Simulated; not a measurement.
# Calculated records

```json
{"subject": "Co chain started as a zigzag under tension and compression", "lattice_ang": [[9.0, 0.0, 0.0], [0.0, 7.5, 0.0], [0.0, 0.0, 3.0304]], "atoms": [["Co", 0.4167, 0.5, 0.0], ["Co", 0.5833, 0.5, 0.5]], "method": "DFT PBE, plane waves, PAW; relaxation at a fixed period (and 2 further levels or steps)", "program": "unnamed code", "settings_of_one_run": "stretch 1.3, cutoff 420 eV, 1×1×27 k-mesh, Fermi-Dirac occupations, smearing width 0.05 eV, collinear spin, starting moments 1.97 1.97 μB", "cost": "20 runs, 12 min in all on 4 threads of Arm Neoverse V2, shared host (the runs of this entry)", "notes": "The run is spin-polarised, with a total moment of 4.44 μB a cell (absolute 4.77). Values taken over the cell’s volume include its vacuum. No search over magnetic orders was made; another may lie lower.", "results": {"relaxed_cell_length": "2.331 Å", "conductance_at_period_x_0p88": "5.19 G₀", "conductance_at_period_x_1p0": "4.38 G₀", "conductance_at_period_x_1p13": "3.35 G₀", "conductance_at_period_x_1p3": "2.04 G₀", "absolute_moment_at_period_x_0p88": "4.02 μB", "absolute_moment_at_period_x_1p0": "4.36 μB", "absolute_moment_at_period_x_1p3": "4.77 μB"}}
```

[Logs are printed without paths, hosts, clocks, repeated set-up lines and the standing remarks that a program may print on its own settings, such as how far it seeks lower states.]

[Hosts, paths, dates, database ids (printed as entryN), source tags and the programs' standing remarks are cut or masked in the printed files.]
